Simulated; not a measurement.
# Amorphous ZrO2: valence band and core levels, part 7 of 7

Aim: make a small model of amorphous ZrO2 and see how disorder spreads its core levels and valence spectrum.

DFT, LDA, plane-wave PAW, default files, scalar-relativistic.

So far. Step 7 (Valence states): The largest force component on a free atom is 0.013 eV/Å, so the atoms are at rest for these settings too.

### 8. Core levels by total-energy differences

XPS shifts tell sites apart. Each chosen atom gets a core hole in a self-consistent pass of its own.

input.yaml reads:

```yaml
crystal:
  lattice:
    - [7.7870889383, 0.0, 0.0]
    - [0.0, 7.7870889383, 0.0]
    - [0.0, 0.0, 7.7870889383]
  atoms:
    - { symbol: Zr_h, position: [0.7059871669, 0.6049858299, 0.7033359269] }
    - { symbol: Zr_h, position: [0.3693011245, -0.1064308367, 0.5554567332] }
    - { symbol: Zr_h, position: [0.3784992865, 0.9426287325, 1.0429404718] }
    - { symbol: Zr, position: [0.8788439043, 0.8888090526, 0.0522971204] }
    - { symbol: Zr, position: [0.3771974712, 0.3382876805, -0.0015684164] }
    - { symbol: Zr, position: [0.0860819246, 0.2861959394, 0.5756213121] }
    - { symbol: Zr, position: [0.6814701131, 0.214464562, 0.7356011529] }
    - { symbol: Zr, position: [1.1345552214, 0.639672612, 0.7993354801] }
    - { symbol: Zr, position: [0.6788230149, 0.2052838784, 0.34781851] }
    - { symbol: Zr, position: [0.9763274202, 0.2870915113, 0.0886136978] }
    - { symbol: Zr, position: [0.6426086458, 0.6242246094, 0.2805106796] }
    - { symbol: Zr, position: [0.1636118867, 0.6376587171, 0.2701121146] }
    - { symbol: O_h, position: [0.1387997827, 0.8073730059, 1.0361968678] }
    - { symbol: O_h, position: [0.8855308189, 0.7591641385, 0.8177822081] }
    - { symbol: O_h, position: [0.2522898536, 0.4029419618, 0.7533646664] }
    - { symbol: O, position: [0.4826345132, 0.1135442195, 0.8688135671] }
    - { symbol: O, position: [0.1931481183, 0.0627411156, 0.5950862461] }
    - { symbol: O, position: [0.5877661997, 0.4366856602, 0.8553589823] }
    - { symbol: O, position: [0.6568597969, 0.4281630863, 0.5036285738] }
    - { symbol: O, position: [0.4871513416, 0.1564319884, 0.1829362354] }
    - { symbol: O, position: [0.3445318316, -0.1610701857, 0.2949595258] }
    - { symbol: O, position: [0.7566811138, 0.4032927959, 0.1812953108] }
    - { symbol: O, position: [0.1341854019, 0.4888572288, 0.0316084296] }
    - { symbol: O, position: [-0.1457482046, 0.1272795463, 0.9105368986] }
    - { symbol: O, position: [0.5429187986, 0.0923744855, 0.541129134] }
    - { symbol: O, position: [-0.1406367003, 0.1646436761, 0.5513735523] }
    - { symbol: O, position: [0.1744038357, 0.6809512731, 0.5371301998] }
    - { symbol: O, position: [0.9191120059, 0.4491729449, 0.7260808509] }
    - { symbol: O, position: [0.8810008034, 0.0832221786, 1.2299353906] }
    - { symbol: O, position: [0.4154513422, 0.520514164, 0.1934312721] }
    - { symbol: O, position: [0.1941541597, 0.1481265298, 0.0389905034] }
    - { symbol: O, position: [0.0919988751, 0.381355234, 0.3366665443] }
    - { symbol: O, position: [0.6284772388, 0.8133161735, 0.0860558688] }
    - { symbol: O, position: [0.6111317469, 0.7496002633, 0.5106341175] }
    - { symbol: O, position: [0.3700436913, 0.7806180177, 0.8023327357] }
    - { symbol: O, position: [0.9029672072, 0.7057404746, 0.2491527659] }
kpoints:
  mp_grid: { grid: [2, 2, 2] }
scf:
  occupations: { method: fermi_dirac, width: 0.03 }
  n_extra_bands: 26
hamiltonian:
  xc: lda
  pseudopotentials: { kind: paw }
output:
  forces: true
  core_levels:
    shells: { Zr_h: "3d", O_h: "1s" }
    counted_from: conduction_bottom
    add_spin: false
```

Run with:

```sh
> dft run input.yaml --threads 8 --pin off --max-ram 40960MiB --backend cuda --events-out ev --progress --plain --runs-dir out
```

Numbers of over 12 decimals in the logs are rounded to 6 here.

Log:

```text
[...]
Crystal: 36 atoms, lattice volume = 472.199 Å³
Basis set: ecut = 420 eV, 9171 PW (Γ)
Bands: 170, of which v1, the nominal top of the filled ones, is band 144 counted from 1 (143 counted from 0)
Symmetry: 1 space group operations
[...]
k-points: 8
[...]
SCF iter   1: F=—  HF=-62316.950619 eV  |F-HF|=—  |Δ(HF+E_count)|=         —  Δρ=1.70e-2  dr2=1.29e0  ethr=1.77e-3  ⟨swp⟩=5.0  Hψ=5003  notcnv=0  defer=25
[...]
SCF iter   9: F=-62316.647302 eV  HF=-62316.647302 eV  |F-HF|=1.52e-8  |Δ(HF+E_count)|=   1.93e-7  Δρ=3.86e-6  dr2=9.69e-8  ethr=3.47e-11  ⟨swp⟩=10.9  Hψ=6084  notcnv=0
SCF 1 converged in 9 iterations: F = -62316.647302 eV  dr2 = 9.69e-8
[...]
NSCF: frozen V_eff on 8 k-points
the band table was solved once the SCF had ended and its energy, with any forces and stress, was formed, with the checks that follow a solve (4698 applications of the Hamiltonian). They found nothing against the state; the energy, forces and stress were not computed again (output.eigenvalues in the input reference)
── core hole 1/6: 3d of Zr_h 0 ──
── 3d of Zr_h 0: 180.713 eV over the cell without the hole, in 26 iterations ──
── core hole 2/6: 3d of Zr_h 1 ──
[...]
SCF converged after 9 iterations
[...]
--- Core levels from the conduction bottom, as differences alone (as output.core_levels.counted_from types it; a hole's nearest image at 7.8 Å) ---
  the holes have no spin, as output.core_levels.add_spin types it
  atom         alike  shell      binding/eV   shift/eV difference/eV images/eV   SCF
  Zr_h 0           1     3d               –     +0.000       180.713         –    26
  Zr_h 1           1     3d               –     +0.038       180.751         –    21
  Zr_h 2           1     3d               –     +0.190       180.903         –    24
  O_h 12           1     1s               –     +0.000       526.693         –    16
  O_h 13           1     1s               –     -0.028       526.665         –    15
  O_h 14           1     1s               –     -0.820       525.873         –    17
  the dataset of Zr_h with a 3d hole: scattering error 0.000 eV; free atom: scalar-relativistic, large and small components
  the two lines of Zr_h's 3d: 3d3/2 +1.430 eV and 3d5/2 -0.953 eV off its levels, 2 : 3 in strength
  the dataset of O_h with a 1s hole: scattering error 0.001 eV (0.001 eV in the local channel); free atom: scalar-relativistic, large and small components
```

Wall time 6.1 s (1 × NVIDIA GB200 with 8 threads of Arm Neoverse V2, shared host); peak memory 1.5 GiB.

Levels are total-energy differences with one electron taken from the core. The electron stays in the lowest empty state, so these are excitation energies, not binding energies. The hole's nearest image is 7.8 Å away, and the holes carry no spin, so absolute levels are rough.

```
atom  region  shell  level (eV)  shift (eV)  potential at nucleus, shift (V)     j lines (eV)  doubts
 Zr1       -     3d      180.71       -0.19                            -0.08  182.14 / 179.76       -
 Zr2       -     3d      180.75       -0.15                            -0.64  182.18 / 179.80       -
 Zr3       -     3d      180.90       +0.00                            +0.00  182.33 / 179.95       -
 O13       -     1s      526.69       +0.82                            +0.77                -       -
 O14       -     1s      526.66       +0.79                            +0.73                -       -
 O15       -     1s      525.87       +0.00                            +0.00                -       -
```

Levels of p, d and f shells are means over their two j lines, weighted by degeneracy; the splitting comes from the atom's own solve. Shifts count from the last listed atom of each element. With the electron kept in the cell, its attraction to the hole differs by site and enters these shifts. A higher potential at the nucleus binds core electrons more tightly, so that column is a rough initial-state shift.

The Zr 3d lines of the listed atoms alone (other atoms of the cell aren't counted), as Gaussians 0.8 eV wide, no depth weighting. Table of intensity by Zr 3d level; read off at these points:

Zr 3d level (eV), intensity (%) and a bar:
```
   178.40          0 
   178.60          0 
   178.80          1 
   179.00          6 ##
   179.20         19 ######
   179.40         46 ##############
   179.60         80 ########################
   179.80        100 ##############################
   179.85        100 ##############################
   180.00         89 ###########################
   180.20         58 #################
   180.40         27 ########
   180.60          9 ###
   180.80          2 #
   181.00          1 
   181.20          1 
   181.40          4 #
   181.60         14 ####
   181.80         33 ##########
   182.00         55 #################
   182.20         67 ####################
   182.40         58 #################
   182.60         37 ###########
   182.80         17 #####
   183.00          6 ##
   183.20          1 
   183.40          0 
   183.60          0 
   183.80          0
```

The O 1s lines of the listed atoms alone (other atoms of the cell aren't counted), as Gaussians 0.8 eV wide, no depth weighting. The intensity by O 1s level; read off at these points:

```
O 1s level (eV)  intensity (%)
         524.40        0.00401
         524.50         0.0137
         524.60         0.0433
         524.70          0.125
         524.80          0.330
         524.90          0.801
         525.00           1.78
         525.10           3.64
         525.20           6.81
         525.30           11.7
         525.40           18.4
         525.50           26.7
         525.60           35.7
         525.70           44.1
         525.80           50.8
         525.90           55.3
         526.00           58.4
         526.10           61.5
         526.20           66.4
         526.30           74.0
         526.40           83.7
         526.50           93.1
         526.60           99.1
         526.64          100.0
         526.70           99.1
         526.80           92.1
         526.90           78.9
         527.00           62.2
         527.10           45.1
         527.20           30.0
         527.30           18.3
         527.40           10.2
         527.50           5.26
         527.60           2.48
         527.70           1.07
         527.80          0.424
         527.90          0.154
         528.00         0.0513
         528.10         0.0157
```

At this level the gap is 3.35 eV on the k-mesh of the self-consistent run, which can miss the band edges.

### 9. Outcome

| Quantity | Value |
| --- | --- |
| strongest listed peak within 13 eV of the zero, at 1486.7 eV | 4.1 eV binding, mostly Zr 4d |
| strongest listed peak within 13 eV of the zero, at 21.2 eV | 4.1 eV binding, mostly O 2p |
| Zr 4d centre of the filled part | -5.76 eV (2.3 states an atom) |
| spread of the Zr level over the listed sites | 0.19 eV |
| spread of the O level over the listed sites | 0.82 eV |

In words: Over the listed sites the core levels spread as follows: Zr 0.19 eV and O 0.82 eV. Among the sites run, the most bound Zr 3d level is that of Zr3, bonded to 7 O; the least bound, 0.19 eV shallower, that of Zr1, bonded to 5 O. That is the order that electronegative neighbours give as a rule, though screening of the hole enters too. Among the sites run, the most bound O 1s level is that of O13, bonded to 4 Zr; the least bound, 0.82 eV shallower, that of O15, bonded to 3 Zr. Electronegativity alone would give the other order, so something outweighs it here, such as the screening of the hole. These are excitation energies with the electron kept in the cell, so its attraction to the hole, which differs by site, enters the order. At 21.2 eV the valence spectrum has its highest listed peaks within 10.8 eV at 1.8 eV (O 2p) and 4.1 eV (O 2p). At 1486.7 eV the valence spectrum has its highest listed peak within 13 eV at 4.1 eV (Zr 4d), and the deeper Zr 4p line at 25.7 eV is higher still (without the spin–orbit splitting that a measurement shows). The shell named is the one with most of the intensity, cross sections included, not always the one with most states there. The spectra rest on a 2×2×2 mesh, so closely spaced maxima can be ripples of the mesh. The dynamics last under a picosecond in a cell of a few dozen atoms, so the model holds more coordination defects than a real glass, and only a few sites got holes.

[Logs are printed without paths, hosts, clocks, repeated set-up lines and the standing remarks that a program may print on its own settings, such as how far it seeks lower states.]

[Hosts, paths, dates, database ids (printed as entryN), source tags and the programs' standing remarks are cut or masked in the printed files.]

[Maps of the electrostatic potential energy from the program leave out the sawtooth potential of an applied field or a dipole correction, so their vacuum need not be flat; work functions include it.]
